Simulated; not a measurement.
# GeS (puckered monolayer (GeS type)): converging the G0W0 gap, part 2 of 2

Aim: see how the G0W0 gap of GeS (puckered monolayer (GeS type)) on LDA moves with empty bands and screening cutoff, and what each rung costs.

G0W0 on LDA, plane waves, PAW. Known limits of the many-body steps: not at the basis limit; coarse mesh for a sheet; no spin-orbit coupling.

So far. Step 4 (1078 empty bands, screening to 110 eV): Against the run with 6×6×1 mesh, 501 empty bands, screening to 66 eV, the gap moves by +0.14 eV. Step 5 (Changing the k mesh: 4×4×1 mesh, 501 empty bands …): Against the run with 6×6×1 mesh, 501 empty bands, screening to 66 eV, the gap moves by +0.42 eV, while the start moved by +0.38 eV. A band edge is found at another k point on this mesh.

## 6. Changing the k mesh: 2×2×1 mesh, 501 empty bands, screening to 66 eV

Contents of input.yaml:

```yaml
crystal:
  lattice:
    - [3.9697421728, 0.0, 0.0]
    - [0.0, 3.7053960299, 0.0]
    - [0.0, 0.0, 28.0]
  atoms:
    - { symbol: Ge, position: [0.0914255249, 0.0, 0.5428873897] }
    - { symbol: S, position: [0.5085744751, 0.5, 0.5407494263] }
    - { symbol: Ge, position: [0.5914255249, 0.5, 0.4571126103] }
    - { symbol: S, position: [0.0085744751, 0.0, 0.4592505737] }
  periodic: [true, true, false]
kpoints:
  mp_grid: { grid: [2, 2, 1] }
hamiltonian:
  xc: lda
scf:
  occupations: { method: fixed }
gw:
  n_empty_bands: 501
  ecut_chi: 66.0
  qp_bands: [v2, c2]
  qp_kpoints: band_edges
  screening: { model: contour_deformation }
```

Run with:

```
dft run input.yaml --threads 3 --pin off --max-ram 92160MiB --backend cuda --events-out ev --progress --plain --runs-dir out --devices 1 --max-vram 13GiB  # rebuilt from the run's record
```

Numbers of over 12 decimals in the logs are rounded to 6 here.

Log:

```text
GPUs: using 1 of 1 available (devices: 1).
[...]
concurrent solve slots: 2 of 3 are kept, ahead of what memory takes: no pass of the eigensolver takes more rounds on 2
[...]
GPU FFT provider: cuFFT
GPU libraries: cuBLAS 13.8.2, cuFFT 12.4.0, cuSOLVER 12.3.4
Crystal: 4 atoms, lattice volume = 411.865 Å³
Basis set: ecut = 420 eV, 8021 PW (Γ)
[...]
1    22     -3.0451    -9.1136    -3.7812   -13.3802  0.7239    -2.5530    -2.5597  root
[...]
3    19     -6.7419   -16.4849     2.1856   -14.2627  0.6852    -6.7785    -6.7784  root
     3    20     -6.7419   -16.4849     2.1856   -14.2627  0.6852    -6.7785    -6.7784  root
     3    21     -1.2018    -7.4518    -4.0571   -11.9360  0.7243    -0.7718    -0.7746  root
     3    22     -1.2018    -7.4518    -4.0571   -11.9360  0.7243    -0.7718    -0.7746  root
[key lines of the parts left out:]
SCF converged after 8 iterations
Free energy (F): -10170.537541 eV
Fermi energy:    -5.120085 eV
```

Elapsed: 13 s, on 1 × NVIDIA H100 80GB HBM3 (shared by 6 runs) with 3 threads of AMD EPYC 7R13 (Zen 3), shared host; peak memory 1.8 GiB; 21 s of CPU time.

Numbers from this step:

```
bands summed                                 : 521
plane waves in the screening matrix          : 533
G0W0 gap on the mesh                         : 1.881 eV
k of the valence top                         : -0.5, 0, 0
k of the conduction bottom                   : 0, 0, 0
starting gap on the mesh                     : 1.823 eV
least direct G0W0 gap on the computed points : 2.076 eV
```

Against the run with 4×4×1 mesh, 501 empty bands, screening to 66 eV, the gap moves by −0.62 eV, while the start moved by −0.06 eV.

## 7. Changing the k mesh: 8×8×1 mesh, 501 empty bands, screening to 66 eV

Changes to input.yaml since step 6:

```diff
@@ -12,3 +12,3 @@
 kpoints:
-  mp_grid: { grid: [2, 2, 1] }
+  mp_grid: { grid: [8, 8, 1] }
 hamiltonian:
```

Log:

```text
GPUs: using 1 of 1 available (devices: 1).
[...]
GPU FFT provider: cuFFT
GPU libraries: cuBLAS 13.8.2, cuFFT 12.4.0, cuSOLVER 12.3.4
Crystal: 4 atoms, lattice volume = 411.865 Å³
Basis set: ecut = 420 eV, 8021 PW (Γ)
Bands: 24, of which v1, the nominal top of the filled ones, is band 20 counted from 1 (19 counted from 0)
Symmetry: 4 space group operations
[...]
k-points: 25 of 64 (time reversal used)
[...]
1    22     -1.5262    -7.3952    -4.1426   -12.1824  0.7274    -0.8634    -0.8816  root
[...]
20    19     -5.1920   -15.1089     0.4314   -14.6481  0.7264    -5.2215    -5.2215  root
    20    20     -5.1920   -15.1089     0.4314   -14.6481  0.7264    -5.2215    -5.2215  root
    20    21     -2.8319   -10.2885    -3.0996   -14.0736  0.7326    -2.1289    -2.1463  root
    20    22     -2.8319   -10.2885    -3.0996   -14.0736  0.7326    -2.1289    -2.1463  root
[key lines of the parts left out:]
SCF converged after 7 iterations
Free energy (F): -10171.221515 eV
Fermi energy:    -4.672822 eV
```

Wall time 2.8 min (1 × NVIDIA H100 80GB HBM3 (shared by 6 runs) with 3 threads); peak memory 3.8 GiB; 5.3 min of CPU time.

Numbers from this step:

```yaml
bands_summed: 521
plane_waves_in_the_screening_matrix: 533
g0w0_gap_on_the_mesh: 1.877 eV
k_of_the_valence_top: 0.375, 0, 0
k_of_the_conduction_bottom: 0, 0.375, 0
starting_gap_on_the_mesh: 1.207 eV
least_direct_g0w0_gap_on_the_computed_points: 2.043 eV
```

Against the run with 2×2×1 mesh, 501 empty bands, screening to 66 eV, the gap moves by −0.004 eV, while the start moved by −0.62 eV. A band edge is found at another k point on this mesh.

## 8. Convergence and cost

Times are wall times on 1 × NVIDIA H100 80GB HBM3 (shared by 6 runs) with 3 threads of AMD EPYC 7R13 (Zen 3), shared host, good to a factor of about two.

```
 mesh        files            frequency  bands summed  cutoff (eV)  start (eV)  G0W0 (eV)     time  host memory (GiB)
6×6×1  default PAW  contour deformation           197           33       1.510      1.911     32 s                1.7
6×6×1  default PAW  contour deformation           521           66       1.510      2.081     83 s                3.0
6×6×1  default PAW  contour deformation          1098          110       1.510      2.218  3.3 min                6.2
4×4×1  default PAW  contour deformation           521           66       1.886      2.505     41 s                2.2
2×2×1  default PAW  contour deformation           521           66       1.823      1.881     13 s                1.8
8×8×1  default PAW  contour deformation           521           66       1.207      1.877  2.8 min                3.8
```

How the two edges are built up, in eV (the quasiparticle level is the starting level plus Σx plus Σc less Vxc):

```
       run               edge  start      Σx     Σc     Vxc     Z     QP
 197 bands        valence top  -4.82  -16.71   1.12  -15.93  0.73  -4.47
 197 bands  conduction bottom  -3.31   -6.19  -3.04   -9.97  0.75  -2.56
 521 bands        valence top  -4.82  -16.71   0.76  -15.93  0.73  -4.83
 521 bands  conduction bottom  -3.31   -6.19  -3.23   -9.97  0.75  -2.75
1098 bands        valence top  -4.82  -16.71   0.50  -15.93  0.72  -5.09
1098 bands  conduction bottom  -3.31   -6.19  -3.35   -9.97  0.75  -2.87
```

## 9. Summary of results

```yaml
197_bands_33_ev: 1.911 eV
521_bands_66_ev: 2.081 eV
1098_bands_110_ev: 2.218 eV
estimated_limit_in_bands_and_cutoff: 2.34 eV
mesh_and_start: 6×6×1, LDA
```

A line in one over the bands through the two highest rungs gives 2.34 eV, +0.12 eV from the top rung; the pair below gives 2.19 eV, so the estimate is still climbing. The rungs stand 0.43 eV (197 bands), 0.26 eV (521 bands) and 0.12 eV (1098 bands) from it. From 197 to 1098 bands the gap moves by +0.31 eV while the time grows 6.3-fold. Σc changes by −0.61 eV at the valence top and −0.31 eV at the conduction bottom, so the valence edge carries most of the change. On the 4×4×1 mesh in place of 6×6×1 the gap differs by +0.42 eV, of which +0.38 eV is already in the start. On the 2×2×1 mesh in place of 6×6×1 the gap differs by −0.20 eV, of which +0.31 eV is already in the start. On the 8×8×1 mesh in place of 6×6×1 the gap differs by −0.20 eV, of which −0.30 eV is already in the start. The 6×6×1 mesh misses a band edge: over a band path and its finer mesh (run apart) the LDA gap is 1.17 eV, so the G0W0 gap over the zone may lie about 0.34 eV below its value on the mesh. The mesh in the plane is coarse for a sheet; gap and any exciton binding can still move on denser ones. The many-body steps are scalar-relativistic: spin-orbit coupling is not in them.

[Paths, hosts, dates, memory and timing lines, banners, echoed tables and standing remarks are left out of the program output.]

[Logs are printed without paths, hosts, clocks, repeated set-up lines and the standing remarks that a program may print on its own settings, such as how far it seeks lower states.]

[Runs of the session that timed out or met a known fault of the program may be left out.]

[Cells called generated may have been cut or substituted from an entry of the Crystallography Open Database or the Materials Project.]

[Hosts, paths, dates, database ids (printed as entryN), source tags and the programs' standing remarks are cut or masked in the printed files.]
